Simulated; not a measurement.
**InP: band edges, effective masses and transport**

How do electrons and holes move in InP? Find the band edges, their curvature and the transport coefficients against doping.

Main program and level: unnamed code; DFT r2SCAN, scalar-relativistic, plane waves, PAW; PAW set soft_1.

### Step 1. Starting point

It takes space group F-43m (No. 216, cubic). Conventional cell: a = 5.869 Å, b = 5.869 Å, c = 5.869 Å, α = 90.00°, β = 90.00°, γ = 90.00°. In has 4 P at 2.54 Å nearest. Nearest to P lie 4 In at 2.54 Å. Farther neighbours are not listed.

### Step 2. A first look on a coarse mesh

A coarse mesh with broad smearing shows cheaply whether there is a gap and how far the cell is from rest. The later settings follow from it.

input.yaml

```yaml
crystal:
  lattice:
    - [0.0, 2.9345, 2.9345]
    - [2.9345, 0.0, 2.9345]
    - [2.9345, 2.9345, 0.0]
  atoms:
    - { symbol: In, position: [0.0, 0.0, 0.0] }
    - { symbol: P, position: [0.25, 0.25, 0.25] }
kpoints:
  mp_grid: { grid: [6, 6, 6] }
hamiltonian:
  xc: r2scan
  pseudopotentials: { kind: paw, paw: { folder: soft_1 } }
scf:
  occupations: { method: gaussian, width: 0.1 }
output:
  forces: true
  stress: true
  eigenvalues: true
```

Run with:

```sh
$ dft run input.yaml --threads 4 --pin off --max-ram 16384MiB --backend cpu --events-out ev --progress --plain --runs-dir out
```

Numbers of over 12 decimals in the logs are rounded to 6 here.

The log of the run:

```text
Engine: dft, aarch64-unknown-linux-gnu
Pseudopotentials: kind: paw
Pseudopotential: In, paw, valence charge 13, recommended cutoff 500 eV (meta_gga), soft_1/In.paw
Pseudopotential: P, paw, valence charge 5, recommended cutoff 500 eV (meta_gga), soft_1/P.paw
Functional definition: r2SCAN
  parameter k0 = 0.174
  parameter k1 = 0.065
  parameter a1 = 4.9479
  exchange = r2scan_x(k0 = k0, k1 = k1, a1 = a1)
  correlation = r2scan_c
Crystal: 2 atoms, lattice volume = 50.540 Å³
Basis set: ecut = 500 eV, 1243 PW (Γ), exchange–correlation on 128×128×128 points (64 copies of the dense FFT grid, shifted against one another)
Bands: 13, of which v1, the nominal top of the filled ones, is band 9 counted from 1 (8 counted from 0)
Symmetry: 24 space group operations
Space group: F-43m (ITA 216), of the structure as read, at distance tolerance 3.7e-5 Å
k-points: 16 of 216 (time reversal used)
Non-local potential: In, projectors of the file, l = 0: 2, l = 1: 2, l = 2: 2, l = 3: 1
Non-local potential: P, projectors of the file, l = 0: 2, l = 1: 2, l = 2: 1
PAW form: soft (Blöchl's): semilocal exchange-correlation on the pseudo side does not see the compensation charge
PAW frozen core: In, regenerated for the run's functional (the file was generated under x = pbe(κ = 0.804, μ = 0.219515), c = pbe(β = 0.066725))
PAW frozen core: P, regenerated for the run's functional (the file was generated under x = pbe(κ = 0.804, μ = 0.219515), c = pbe(β = 0.066725))
PAW one-centre angular grid: In, 590 points (default); XC on 160 Gauss nodes
PAW one-centre angular grid: P, 302 points (default); XC on 160 Gauss nodes
Initial density: superposition of atomic densities (chi_scale 0.1, normalization cell, long waves kept (reshape's long-wave potential 0.00 eV rms))
Initial wavefunctions: pseudopotential atomic-orbital guess
Functional: x = r2scan, c = r2scan; τ floored in thin density (d = 2e-4 eV/Å³)
SCF iter   1: F=—  HF=-6371.874879 eV  |F-HF|=—  |Δ(HF+E_count)|=         —  Δρ=3.59e-2  dr2=8.17e-1  dr2_τ=2.40e-2  ethr=3.10e-3  ⟨swp⟩=6.1  Hψ=1431  notcnv=0
preconditioner: auto → none  [insulator: Δε(μ)=1.248 eV  Ē_g=15.313 eV  σ=0.100 eV  W_gap=1.00  n_scr=14 (ndim 8)  ℏωp=22.2 eV  f_vac=0.000  D(μ)=0.00/eV (n_scr^D=0)  ε∞_Penn≈3.1]
SCF iter   2: F=—  HF=-6371.770312 eV  |F-HF|=—  |Δ(HF+E_count)|=   1.05e-1  Δρ=1.67e-2  dr2=8.63e-2  dr2_τ=1.94e-3  ethr=3.10e-3  ⟨swp⟩=3.1  Hψ=476  notcnv=0
SCF iter   3: F=—  HF=-6371.785934 eV  |F-HF|=—  |Δ(HF+E_count)|=   1.56e-2  Δρ=5.92e-3  dr2=1.32e-2  dr2_τ=5.24e-4  ethr=4.79e-4  ⟨swp⟩=2.9  Hψ=345  notcnv=0
SCF iter   4: F=—  HF=-6371.787315 eV  |F-HF|=—  |Δ(HF+E_count)|=   1.38e-3  Δρ=8.84e-4  dr2=3.23e-4  dr2_τ=1.09e-5  ethr=7.35e-5  ⟨swp⟩=3.0  Hψ=354  notcnv=0
SCF iter   5: F=—  HF=-6371.787224 eV  |F-HF|=—  |Δ(HF+E_count)|=   9.08e-5  Δρ=1.73e-4  dr2=5.90e-6  dr2_τ=3.98e-7  ethr=1.79e-6  ⟨swp⟩=2.0  Hψ=352  notcnv=0
SCF iter   6: F=—  HF=-6371.787236 eV  |F-HF|=—  |Δ(HF+E_count)|=   1.19e-5  Δρ=2.41e-5  dr2=3.71e-7  dr2_τ=4.73e-9  ethr=3.28e-8  ⟨swp⟩=2.9  Hψ=382  notcnv=0
SCF iter   7: F=-6371.787236 eV  HF=-6371.787236 eV  |F-HF|=2.86e-9  |Δ(HF+E_count)|=   6.98e-8  Δρ=3.71e-6  dr2=7.08e-9  dr2_τ=9.84e-11  ethr=5.56e-10  ⟨swp⟩=7.1  Hψ=1128  notcnv=0
SCF 1 converged in 7 iterations: F = -6371.787236 eV  dr2 = 7.08e-9
  greatest PAW one-centre occupation: 0.981 electrons in one spin orbital (limit 2), on the In atom at site 0 (counted from 0), in its partial waves of l = 2
SCF converged after 7 iterations
Free energy (F): -6371.787236 eV
Harris-Foulkes:  -6371.787236 eV  (|F-HF|=2.86e-9)
Internal energy: -6371.787236 eV  (E = F + TS)
E sigma→0 (E₀):  -6371.787236 eV
Fermi energy:    7.378144 eV
--- Per-component energies (eV) ---
  E_band       = -61.660596
  E_kinetic    = 287.541179
  E_local      = -1334.773495  (includes V_loc(G=0)·N_el)
  E_nonlocal   = 359.232614
  E_hartree    = 536.629240
  E_xc         = -199.449667
  E_vxc        = -159.593269  (∫ρ·V_xc dr)
  E_paw        = -4802.797388  (= ΣΔE_a)
  E_vpaw       = -296.688443  (= ΣTr[D̂ρ^β])
  E_aug_tail   = -0.000079  (compensation charges beyond the density's cutoff)
  E_vtau       = 9.363086  (kinetic-family band-sum trace: ∫τ·v_τ [+ j·A + Jᵃ·Aᵃ] dr)
  E_ewald      = -1219.044346
  E_core_change = 0.874707  (= ΣΔE_core)
  E_smearing   = -0.000000  (= −TS)
  E_closure    = 0.000000  (closes the sum)
  Σ components = -6371.787236   (vs F -6371.787236, Δ=0.00e0)
--- Forces (eV/Å), atoms counted from 1 ---
  atom   1  In     0.00000000     0.00000000    -0.00000000
  atom   2  P     -0.00000000     0.00000000     0.00000000
  max |Σ_I F_I| component: 9.25e-17 eV/Å
--- Stress (GPa, compression-positive) ---
        1.402336       0.000000      -0.000000
       -0.000000       1.402336       0.000000
       -0.000000       0.000000       1.402336
  P = ⅓ Tr σ = 1.4023 GPa (14.023 kbar)
--- Band table (eV; the first three rows and the last of 16) ---
  k-point 0: bands = [... 5 lower, -5.1653, 6.8057, 6.8057, 6.8057, 7.9411, 11.2280, 11.2280, 11.2280]
  k-point 1: bands = [... 5 lower, -4.8376, 4.6386, 6.4936, 6.4936, 8.9759, 11.6652, 11.6816, 11.6816]
  k-point 2: bands = [... 5 lower, -3.9969, 2.1544, 6.0054, 6.0054, 8.8134, 12.0183, 12.0183, 13.5282]
  k-point 15: bands = [... 5 lower, -2.6430, 1.0623, 3.9117, 3.9492, 10.3648, 10.7562, 14.0708, 14.3290]
```

Wall time 1.3 s (4 threads of Arm Neoverse V1, shared host); peak memory 0.43 GiB; 4 s of CPU time.

The column dr2 measures how far the density is from self-consistency, as an energy; F and HF (Harris–Foulkes) agree once it is small.

Numbers from this step:

```
free energy                         : -6371.7872 eV
pressure                            : 1.402 GPa
energy per atom                     : -3185.8936 eV
volume per atom                     : 25.27 Å³/atom
VBM k                               : 0, 0, 0
CBM k                               : 0, 0, 0
gap on the ground-state mesh        : 1.135 eV
direct gap on the ground-state mesh : 1.135 eV
```

The cell starts compressed (1.4 GPa), and the mesh shows a gap of 1.14 eV.

### Step 3. Relaxation

Gaps and masses hang on the geometry, which is therefore relaxed at this level first.

input.yaml, the sections that differ from step 2:

```yaml
kpoints:
  mp_grid: { grid: [8, 8, 8] }
scf:
  occupations: { method: gaussian, width: 0.02 }
output:
  forces: true
  stress: true
  eigenvalues: true
  write_density: true
  write_potential: true
  elf: true
  volumetric_format: npy
relax:
  adjacent_minimum: "off"
  f_tol: 0.005
  max_steps: 80
  cell: { stress_tol: 0.05 }
# crystal, hamiltonian: as in step 2
```

The log of the run:

```text
[...]
Crystal: 2 atoms, lattice volume = 50.540 Å³
Basis set: ecut = 500 eV, 1243 PW (Γ), exchange–correlation on 128×128×128 points (64 copies of the dense FFT grid, shifted against one another)
Bands: 13, of which v1, the nominal top of the filled ones, is band 9 counted from 1 (8 counted from 0)
Symmetry: 24 space group operations
[...]
k-points: 29 of 512 (time reversal used)
[...]
SCF iter   1: F=—  HF=-6371.882264 eV  |F-HF|=—  |Δ(HF+E_count)|=         —  Δρ=3.58e-2  dr2=8.08e-1  dr2_τ=2.38e-2  ethr=3.10e-3  ⟨swp⟩=6.8  Hψ=2679  notcnv=0
[...]
SCF iter   7: F=-6371.796233 eV  HF=-6371.796233 eV  |F-HF|=2.53e-9  |Δ(HF+E_count)|=   6.28e-8  Δρ=3.71e-6  dr2=7.58e-9  dr2_τ=9.81e-11  ethr=5.56e-10  ⟨swp⟩=11.9  Hψ=2982  notcnv=0
SCF 1 converged in 7 iterations: F = -6371.796233 eV  dr2 = 7.58e-9
[...]
relax step   1: F+E_penalty+E_count = -6371.79623289 eV  Δ(F+E_penalty+E_count) = +0.000e0 eV  max|allowed force component| = 2.405e-16 eV/Å  Δτ_max = 0.0000 Å  P = +1.399 GPa  Ω = 50.540 Å³  (7 SCF iters, dr2 threshold 1.00e-7 eV, accepted)
Crystal: 2 atoms, lattice volume = 51.753 Å³
Basis set: ecut = 500 eV, 1363 PW (Γ), exchange–correlation on 128×128×128 points (64 copies of the dense FFT grid, shifted against one another)
[...]
iter 1 solved again at ethr=2.36e-6 eV; its pass at ethr=3.10e-3 eV (dr2=4.25e-4 eV) is discarded
[...]
SCF iter   6: F=-6371.800261 eV  HF=-6371.800261 eV  |F-HF|=8.04e-9  |Δ(HF+E_count)|=   5.88e-8  Δρ=4.78e-6  dr2=1.54e-8  dr2_τ=3.00e-10  ethr=1.11e-9  ⟨swp⟩=10.2  Hψ=2711  notcnv=0
SCF 2 converged in 6 iterations: F = -6371.800261 eV  dr2 = 1.54e-8
relax step   2: F+E_penalty+E_count = -6371.80026072 eV  Δ(F+E_penalty+E_count) = -4.028e-3 eV  max|allowed force component| = 8.558e-17 eV/Å  Δτ_max = 0.0000 Å  P = -0.282 GPa  Ω = 51.753 Å³  energy of the carried Pulay correction = -6.400e-5 eV  (6 SCF iters, dr2 threshold 2.00e-7 eV, accepted)
Crystal: 2 atoms, lattice volume = 51.546 Å³
[...]
SCF iter   4: F=-6371.800461 eV  HF=-6371.800461 eV  |F-HF|=1.08e-8  |Δ(HF+E_count)|=   3.54e-7  Δρ=1.03e-5  dr2=4.42e-8  dr2_τ=1.82e-9  ethr=1.10e-9  ⟨swp⟩=9.3  Hψ=3026  notcnv=0
SCF 3 converged in 4 iterations: F = -6371.800461 eV  dr2 = 4.42e-8
relax step   3: F+E_penalty+E_count = -6371.80046098 eV  Δ(F+E_penalty+E_count) = -2.003e-4 eV  max|allowed force component| = 1.006e-16 eV/Å  Δτ_max = 0.0000 Å  P = -0.010 GPa  Ω = 51.546 Å³  energy of the carried Pulay correction = -5.316e-5 eV  (4 SCF iters, dr2 threshold 1.99e-7 eV, accepted)
[...]
SCF iter   6: F=-6371.800515 eV  HF=-6371.800515 eV  |F-HF|=7.28e-12  |Δ(HF+E_count)|=  4.10e-10  Δρ=9.16e-8  dr2=7.16e-12  dr2_τ=5.37e-13  ethr=1.00e-12  ⟨swp⟩=6.2  Hψ=2160  notcnv=0
SCF 4 converged in 6 iterations: F = -6371.800515 eV  dr2 = 7.16e-12
relax step   4: F+E_penalty+E_count = -6371.80051536 eV  Δ(F+E_penalty+E_count) = -5.438e-5 eV  max|allowed force component| = 5.320e-17 eV/Å  Δτ_max = 0.0000 Å  P = -0.009 GPa  Ω = 51.546 Å³  stress off target by 8.96e-3 GPa  SCF on the basis re-selected at this cell (its energy is not comparable with the rows above)  (6 SCF iters)
basis re-selected at this cell: Δ(F+E_penalty+E_count) = -5.438e-5 eV, ΔP = +0.001 GPa vs the last step (what re-selecting the basis moved, of the pressure what is left beyond the Pulay correction that the steps carried, after the strain that the cell walked since its last selection, with what the two solves' SCF thresholds leave and, on support functions, any second-order correction that the steps lacked; it is no m [...]
SCF converged after 6 iterations
Free energy (F): -6371.800515 eV
[...]
Internal energy: -6371.800515 eV  (E = F + TS)
E sigma→0 (E₀):  -6371.800515 eV
Fermi energy:    7.063633 eV
[...]
--- Stress (GPa, compression-positive) ---
       -0.008956       0.000000       0.000000
        0.000000      -0.008956       0.000000
        0.000000       0.000000      -0.008956
  P = ⅓ Tr σ = -0.0090 GPa (-0.090 kbar)
--- Band table (eV; the first three rows and the last of 29) ---
  k-point 0: bands = [... 5 lower, -5.2816, 6.5525, 6.5525, 6.5525, 7.5743, 10.9771, 10.9771, 10.9771]
  k-point 1: bands = [... 5 lower, -5.1006, 5.0545, 6.3685, 6.3685, 8.4851, 11.1256, 11.2566, 11.2566]
  k-point 2: bands = [... 5 lower, -4.5976, 3.1135, 5.9975, 5.9975, 8.6483, 11.6835, 11.6835, 12.2290]
  k-point 28: bands = [... 5 lower, -2.8361, 0.9390, 3.5924, 3.6573, 11.1221, 11.2364, 12.5240, 13.1259]
--- Relaxed structure (3 steps of the walk, 3 accepted, 1 SCFs on fresh bases) ---
  F+E_penalty+E_count = -6371.80051536 eV   max|allowed force component| = 5.320e-17 eV/Å   (the final SCF, on the basis selected at the relaxed cell)
  cell:  # Å, volume = 51.5457 Å³
    - [0, 2.953844, 2.953844]
    - [2.953844, 0, 2.953844]
    - [2.953844, 2.953844, 0]
  atoms:
    - { symbol: In, position: [0, 0, 0] }
    - { symbol: P, position: [0.25, 0.25, 0.25] }
```

It took 7.5 s on 4 threads; peak memory 0.48 GiB; 27 s of CPU time.

The steps of the relaxation:

```tsv
step	energy less that of the first step (eV)	largest force component (eV/Å)	pressure (GPa)	volume (Å³)
1	0.0000	0.0000	1.40	50.54
2	-0.0040	0.0000	-0.28	51.75
3	-0.0042	0.0000	-0.01	51.55
4*	-0.0043	0.0000	-0.01	51.55
```

Relaxation steps marked * repeat the geometry before them on a plane-wave basis chosen anew for their cell, so energy and pressure can jump there.

Forces are held to the 24 operations that the run works with; a distortion that breaks them can't arise in this run.

```tsv
conventional cell, symmetrised	before	after	change
a (Å)	5.869	5.908	+0.7 %
b (Å)	5.869	5.908	+0.7 %
c (Å)	5.869	5.908	+0.7 %
volume (Å³/atom)	25.27	25.77	+2.0 %
```

Final coordinates:

```cif
data_structure
_symmetry_space_group_name_H-M 'P 1'
_symmetry_Int_Tables_number 1
_cell_length_a 4.1774
_cell_length_b 4.1774
_cell_length_c 4.1774
_cell_angle_alpha 60.000
_cell_angle_beta 60.000
_cell_angle_gamma 60.000
_cell_volume 51.55
loop_
_atom_site_label
_atom_site_type_symbol
_atom_site_fract_x
_atom_site_fract_y
_atom_site_fract_z
_atom_site_occupancy
In1 In 0.00000 0.00000 0.00000 1
P2 P 0.25000 0.25000 0.25000 1
```

Numbers from this step:

```yaml
free_energy: -6371.8005 eV
pressure: -0.008956 GPa
energy_per_atom: -3185.9003 eV
volume_per_atom: 25.77 Å³/atom
gap_on_the_ground_state_mesh: 1.022 eV
direct_gap_on_the_ground_state_mesh: 1.022 eV
```

Valence density in the ac plane of a cell with a along [110], b along [-110] and c along [001] of the cube at fractional y = 0.000, with atoms of In and P within 0.2 Å of it. It is the smooth field of the valence electrons, not physical close to the nuclei.

Ten steps, logarithmic in the rise over the least value, from '0' (0.01 × 1e0 e/Å³) to '9' (9.53 × 1e0 e/Å³), each cell a mean:
```
98532222358997322223479
76434444346775334443357
33344444433333344344333
12344224422112343134321
01234334321011343234311
00123443210001234443210
00112332100000123332100
00011221100000011211000
00000000000000000100000
00000000000000000000000
00000000000000000000000
10000000001110000000001
22100000012221100000112
54210000124553100000135
87421001247886310001368
98521111258997321112479
```
Columns run along a (8.4 Å), rows up along c (5.9 Å), edges of the conventional cell, whose origin can differ from the input's. Atoms in or near the plane, at fractional coordinates: In at (0.50, 0.00), In at (0.00, 0.00), P at (0.75, 0.75), P at (0.25, 0.75).

Electrostatic potential energy in the ac plane of a cell with a along [110], b along [-110] and c along [001] of the cube at fractional y = 0.000, with atoms of In and P within 0.2 Å of it. With pseudopotentials it is smooth inside the atoms' cores, unlike the true potential.

Values in eV, 9 rows by 16 columns, each cell a mean:
```
-29 -17   3   3   2   4  -9 -28 -29 -17   3   3   2   4  -9 -28
 -4   3  -4 -31 -35 -12   4  -2  -4   3  -4 -31 -35 -12   4  -2
  9   8  -6 -37 -39 -18   6   9   9   8  -6 -37 -39 -18   6   9
 11  10   7  -3  -6   4  10  11  11  10   7  -3  -6   4  10  11
 11  11  10  10   9  10  11  11  11  11  10  10   9  10  11  11
 11  11  11  10  10  11  11  11  11  11  11  10  10  11  11  11
  8   9  10  10  10  10   9   8   8   9  10  10  10  10   9   8
-12  -1   7  10  10   9   3  -9 -12  -1   7  10  10   9   3  -9
-30 -21   3   9  10   6 -13 -30 -30 -21   3   9  10   6 -13 -30
```
Columns run along a (8.4 Å; values clipped at the 3rd and 97th percentile), rows up along c (5.9 Å), edges of the conventional cell, whose origin can differ from the input's. Atoms in or near the plane, at fractional coordinates: In at (0.50, 0.00), In at (0.00, 0.00), P at (0.75, 0.75), P at (0.25, 0.75).

ELF in the ac plane of a cell with a along [110], b along [-110] and c along [001] of the cube at fractional y = 0.000, with atoms of In and P within 0.2 Å of it. It is the smooth field of the valence electrons, not physical close to the nuclei.

Values, 9 rows by 16 columns, each cell a mean:
```
0.08 0.20 0.50 0.76 0.76 0.63 0.26 0.11 0.08 0.20 0.50 0.76 0.76 0.63 0.26 0.11
0.21 0.44 0.83 0.55 0.40 0.82 0.59 0.24 0.21 0.44 0.83 0.55 0.40 0.82 0.59 0.24
0.16 0.52 0.74 0.31 0.18 0.67 0.65 0.24 0.16 0.52 0.74 0.31 0.18 0.67 0.65 0.24
0.04 0.25 0.59 0.74 0.75 0.66 0.36 0.07 0.04 0.25 0.59 0.74 0.75 0.66 0.36 0.07
0.01 0.04 0.20 0.39 0.43 0.27 0.08 0.02 0.01 0.04 0.20 0.39 0.43 0.27 0.08 0.02
0.04 0.03 0.03 0.05 0.06 0.03 0.02 0.03 0.04 0.03 0.03 0.05 0.06 0.03 0.02 0.03
0.15 0.11 0.05 0.02 0.01 0.04 0.10 0.14 0.15 0.11 0.05 0.02 0.01 0.04 0.10 0.14
0.21 0.22 0.15 0.06 0.04 0.12 0.20 0.21 0.21 0.22 0.15 0.06 0.04 0.12 0.20 0.21
0.04 0.20 0.23 0.30 0.31 0.25 0.23 0.07 0.04 0.20 0.23 0.30 0.31 0.25 0.23 0.07
```
Columns run along a (8.4 Å), rows up along c (5.9 Å), edges of the conventional cell, whose origin can differ from the input's. Atoms in or near the plane, at fractional coordinates: In at (0.50, 0.00), In at (0.00, 0.00), P at (0.75, 0.75), P at (0.25, 0.75).

(Continued in part 2 of 3.)

[Launcher and loader lines and one remark on files are left out of these logs.]

[Logs are printed without paths, hosts, clocks, repeated set-up lines and the standing remarks that a program may print on its own settings, such as how far it seeks lower states.]

[Hosts, paths, dates, database ids (printed as entryN), source tags and the programs' standing remarks are cut or masked in the printed files.]
